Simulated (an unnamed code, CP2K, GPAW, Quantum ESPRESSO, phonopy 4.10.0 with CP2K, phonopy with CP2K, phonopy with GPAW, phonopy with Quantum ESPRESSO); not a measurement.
# SnCl2 (P-3m1): frozen phonons in the unit cell, part 2 of 2

Aim: the zone-centre modes of SnCl2 (P-3m1) from the forces on displaced atoms, in more than one program.

unnamed code; DFT LDA, scalar-relativistic, plane waves, PAW (first level; the others are named where they enter).

So far, highest optical zone-centre mode (no LO-TO term) (cm⁻¹): step 6 (linear response in the unnamed code, LDA) 212; step 9 (from forces to phonons, GPAW LDA (own cell)) 211; step 13 (from forces to phonons, Quantum ESPRESSO LDA (own cell)) 211.

## (15) Relaxing the atoms, CP2K LDA DZVP-MOLOPT-SR-GTH

The cell is kept, and the atoms are brought to rest at this level, so that the force constants belong to its own geometry. Gaussian orbitals (DZVP-MOLOPT-SR-GTH) carry the states and a plane-wave grid the density; both limit the forces.

This step: DFT LDA, Gaussian and plane waves, DZVP-MOLOPT-SR-GTH basis, GTH pseudopotentials (CP2K 2026.2).

relax.py

```python
import os
import numpy as np
from ase.io import read, write
from ase.units import Rydberg
from ase.calculators.cp2k import CP2K
from ase.constraints import FixSymmetry
from ase.optimize import BFGS

INP = '''&FORCE_EVAL
 &DFT
  &XC
   &XC_FUNCTIONAL PADE
   &END
  &END
  &MGRID
   REL_CUTOFF 60
  &END
  &QS
   EPS_DEFAULT 1E-12
  &END
  &KPOINTS
   SCHEME MONKHORST-PACK 6 6 1
   GAMMA_CENTERED T
  &END
  &SCF
   EPS_SCF 2E-8
   SCF_GUESS ATOMIC
   ADDED_MOS 8
   &DIAGONALIZATION
   &END
   &MIXING
    METHOD BROYDEN_MIXING
    ALPHA 0.2
    NBUFFER 10
   &END
   &SMEAR
    METHOD FERMI_DIRAC
    ELECTRONIC_TEMPERATURE 300
   &END
  &END
 &END
&END'''

def calculator(label):
    return CP2K(command='mpirun -n 2 cp2k.psmp -s', label=label, xc=None, basis_set='DZVP-MOLOPT-SR-GTH', basis_set_file='BASIS_MOLOPT',
                potential_file='GTH_POTENTIALS', pseudo_potential='GTH-PADE', cutoff=800 * Rydberg, max_scf=200,
                stress_tensor=False, print_level='MEDIUM', inp=INP)

atoms = read('POSCAR')
atoms.set_constraint(FixSymmetry(atoms, symprec=1e-3))
atoms.calc = calculator('relax')
opt = BFGS(atoms, trajectory='relax.traj')
if not opt.run(fmax=0.002, steps=80):
    raise RuntimeError('relaxation not converged')
print('cell', atoms.cell.cellpar().round(4), 'volume per atom', round(atoms.get_volume() / len(atoms), 4))
```

POSCAR

```
Sn Cl
 1.0000000000000000
     4.1359134385575906    0.0000000000000000    0.0000000000000000
    -2.0679567192787953    3.5818061056443233    0.0000000000000000
     0.0000000000000000    0.0000000000000000   29.1999999999999993
 Sn  Cl 
   1   2
Direct
  0.0000000000000000  0.0000000000000000  0.3424657533999999
  0.3333333333333333  0.6666666666666666  0.3934220523788639
  0.6666666666666665  0.3333333333333333  0.2915094544211359
```

Run with:

```sh
python relax.py
```

Relaxation path:

```csv
step,energy less that of the first step (eV),largest force (eV/Å)
1,0.0000,0.0652
2,-0.0001,0.0612
3,-0.0010,0.0003
```

The atoms that moved most (Å):

```csv
atom,dx,dy,dz,length
Cl3,0.000,0.000,-0.015,0.015
Cl2,0.000,0.000,0.015,0.015
```

Final coordinates:

```cif
data_structure
_symmetry_space_group_name_H-M 'P 1'
_symmetry_Int_Tables_number 1
_cell_length_a 4.1359
_cell_length_b 4.1359
_cell_length_c 29.2000
_cell_angle_alpha 90.000
_cell_angle_beta 90.000
_cell_angle_gamma 120.000
_cell_volume 432.57
loop_
_atom_site_label
_atom_site_type_symbol
_atom_site_fract_x
_atom_site_fract_y
_atom_site_fract_z
_atom_site_occupancy
Sn1 Sn 0.00000 0.00000 0.34247 1
Cl2 Cl 0.33333 0.66667 0.39395 1
Cl3 Cl 0.66667 0.33333 0.29098 1
```

Numbers from this step:

* area per atom: 4.938 Å²

The free energy falls by 0.3 meV an atom, and the optimiser's largest gradient ends at 2.6e-4 eV/Å.

## (16) Forces on displaced atoms, CP2K LDA DZVP-MOLOPT-SR-GTH

forces.py

```python
import os
import numpy as np
from ase.io import read, write
from ase.units import Rydberg
from ase.calculators.cp2k import CP2K
from glob import glob

INP = '''&FORCE_EVAL
 &DFT
  &XC
   &XC_FUNCTIONAL PADE
   &END
  &END
  &MGRID
   REL_CUTOFF 60
  &END
  &QS
   EPS_DEFAULT 1E-12
  &END
  &KPOINTS
   SCHEME MONKHORST-PACK 6 6 1
   GAMMA_CENTERED T
  &END
  &SCF
   EPS_SCF 2E-8
   SCF_GUESS ATOMIC
   ADDED_MOS 8
   &DIAGONALIZATION
   &END
   &MIXING
    METHOD BROYDEN_MIXING
    ALPHA 0.2
    NBUFFER 10
   &END
   &SMEAR
    METHOD FERMI_DIRAC
    ELECTRONIC_TEMPERATURE 300
   &END
  &END
 &END
&END'''

def calculator(label):
    return CP2K(command='mpirun -n 2 cp2k.psmp -s', label=label, xc=None, basis_set='DZVP-MOLOPT-SR-GTH', basis_set_file='BASIS_MOLOPT',
                potential_file='GTH_POTENTIALS', pseudo_potential='GTH-PADE', cutoff=800 * Rydberg, max_scf=200,
                stress_tensor=False, print_level='MEDIUM', inp=INP)

forces = []
for name in sorted(glob('POSCAR-*')):
    atoms = read(name, format='vasp')
    atoms.calc = calculator(name.replace('POSCAR', 'disp'))
    forces.append(atoms.get_forces())
    print(name, 'energy', round(atoms.get_potential_energy(), 6), 'eV  largest force', round(float(abs(forces[-1]).max()), 5), 'eV/A', flush=True)
    atoms.calc.close()
np.save('forces.npy', np.array(forces))
```

POSCAR

```
Sn Cl
 1.0000000000000000
     4.1359134160200428    0.0000000000000000    0.0000000000000000
    -2.0679567080100214    3.5818060861262349    0.0000000000000000
     0.0000000000000000    0.0000000000000000   29.1999999999999957
 Sn  Cl 
   1   2
Direct
  0.0000000000000000  0.0000000000000000  0.3424658000000001
  0.3333333333333334  0.6666666666666667  0.3939519500000001
  0.6666666666666666  0.3333333333333334  0.2909796500000000
```

displace.py

```python
import phonopy
from phonopy.interface.calculator import read_crystal_structure, write_supercells_with_displacements

cell, info = read_crystal_structure('POSCAR', interface_mode='vasp')
ph = phonopy.Phonopy(cell, supercell_matrix=[1, 1, 1], primitive_matrix='P')
ph.generate_displacements(distance=0.01)
write_supercells_with_displacements('vasp', ph.supercell, ph.supercells_with_displacements)
ph.save('phonopy_disp.yaml')
print(len(ph.supercells_with_displacements), 'displaced supercells of', len(ph.supercell), 'atoms')
```

Run with:

```sh
python displace.py
python forces.py
```

Worked out from the results:

```yaml
net_force_left_over_by_displaced_cell: 1.00e-5, 1.00e-5, 0 eV/Å
```

The largest force components lie between 0.039 and 0.074 eV/Å.

## (17) From forces to phonons, CP2K LDA DZVP-MOLOPT-SR-GTH

phonons.py

```python
import numpy as np
import phonopy

ph = phonopy.load('phonopy_disp.yaml', produce_fc=False, is_nac=False)
f = np.load('forces.npy')
ph.forces = f - f.mean(axis=1, keepdims=True)
ph.produce_force_constants()
ph.symmetrize_force_constants()
ph.run_qpoints([[0, 0, 0]])
print('THz', np.round(ph.qpoints.frequencies[0], 3))
ph.set_irreps([0, 0, 0], degeneracy_tolerance=0.05)
ph.show_irreps()
```

Run with:

```sh
python phonons.py
```

Numbers from this step:

```yaml
highest_optical_zone_centre_mode_no_lo_to_term: 213.9 cm⁻¹
lowest_optical_zone_centre_mode: 71.67 cm⁻¹
```

No LO-TO term; unit eigenvectors of the mass-weighted matrix. The modes at Γ (shares of kinetic energy by element, %):

```csv
mode,frequency (cm⁻¹),Sn %,Cl %
1,0.0,63,37
2,0.0,63,37
3,0.0,63,37
4,71.7,37,63
5,71.7,37,63
6,151.5,0,100
7,151.5,0,100
8,179.0,0,100
9,213.9,37,63
```

The highest optical mode goes from 211.9 cm⁻¹ in the first level to 213.9 cm⁻¹ in the same cell.

## (18) Side by side: unnamed-code LDA and CP2K LDA DZVP-MOLOPT-SR-GTH 800

Worked out from the results:

```
root-mean-square difference : 1.55 cm⁻¹
largest difference          : 2.17 cm⁻¹
```

Mode numbers are those of the first run; the acoustic modes at Γ are left out. Frequencies side by side, by row:

```csv
q (reciprocal lattice),mode,unnamed-code LDA (cm⁻¹),CP2K LDA DZVP-MOLOPT-SR-GTH 800 (cm⁻¹)
0 0 0,4,70.82,71.67
0 0 0,5,70.82,71.67
0 0 0,6,153,151.5
0 0 0,7,153,151.5
0 0 0,8,176.9,179.1
0 0 0,9,211.9,213.9
```

The largest difference on the solved modes is 2.2 cm⁻¹, 1.0 % of the first level's highest frequency.

## (19) The ladder

Results are set side by side.

Optical modes at the zone centre, no LO-TO term. Levels:

```csv
level,volume (Å³/atom),highest (cm⁻¹),median (cm⁻¹),lowest optical (cm⁻¹),imaginary modes,CPU time (s)
unnamed-code LDA,144.2,211.9,153,70.8,0,184.2
GPAW LDA 500 (own cell),143.5,211,152.5,71,0,-
Quantum ESPRESSO LDA PseudoDojo 64 (own cell),144.1,210.9,153.3,74.9,0,-
CP2K LDA DZVP-MOLOPT-SR-GTH 800,144.2,213.9,151.5,71.7,0,-
```

The highest mode spans 210.9 to 213.9 cm⁻¹ over the rows.

## (20) What came out

* space group after relaxation: P-3m1
* area per atom: 4.94 Å²
* gap on the k-mesh: 2.10 eV
* highest and lowest optical mode, unnamed-code LDA: 212 and 71 cm⁻¹
* highest and lowest optical mode, GPAW LDA 500 (own cell): 211 and 71 cm⁻¹
* highest and lowest optical mode, Quantum ESPRESSO LDA PseudoDojo 64 (own cell): 211 and 75 cm⁻¹
* highest and lowest optical mode, CP2K LDA DZVP-MOLOPT-SR-GTH 800: 214 and 72 cm⁻¹
* highest optical zone-centre mode (no LO-TO term) (first level): 211.9 cm⁻¹

What this shows: With unnamed-code LDA the optical modes of SnCl2 at the zone centre run from 71 to 212 cm⁻¹, so it is stable at Γ. In the first level's cell, CP2K LDA DZVP-MOLOPT-SR-GTH 800 misses unnamed-code LDA by 0.73 % of its highest frequency (root mean square). Each in its own relaxed cell, GPAW LDA 500 misses unnamed-code LDA by 0.23 %, and Quantum ESPRESSO LDA PseudoDojo 64, the farthest, misses it by 1.1 % of its highest frequency (root mean square). Of the further levels GPAW LDA 500 (own cell) and CP2K LDA DZVP-MOLOPT-SR-GTH 800 stand closest, 0.74 % apart by the same measure. Where modes are paired by rank, a crossing of modes can hide larger changes than these shares show. No row of the table has an imaginary mode at the zone centre; other wavevectors were not solved. These are harmonic frequencies at zero temperature: anharmonic shifts and linewidths and thermal expansion are left out. The sheet is repeated along c with vacuum between and no cut of the Coulomb interaction. The sheet was typed on a prototype.

[Host names and launcher messages were left out of these logs when they were recorded.]

[Logs are printed without paths, hosts, clocks, repeated set-up lines and the standing remarks that a program may print on its own settings, such as how far it seeks lower states.]

[Hosts, paths, dates, database ids (printed as entryN), source tags and the programs' standing remarks are cut or masked in the printed files.]

[This study's Quantum ESPRESSO runs used version 7.5.]
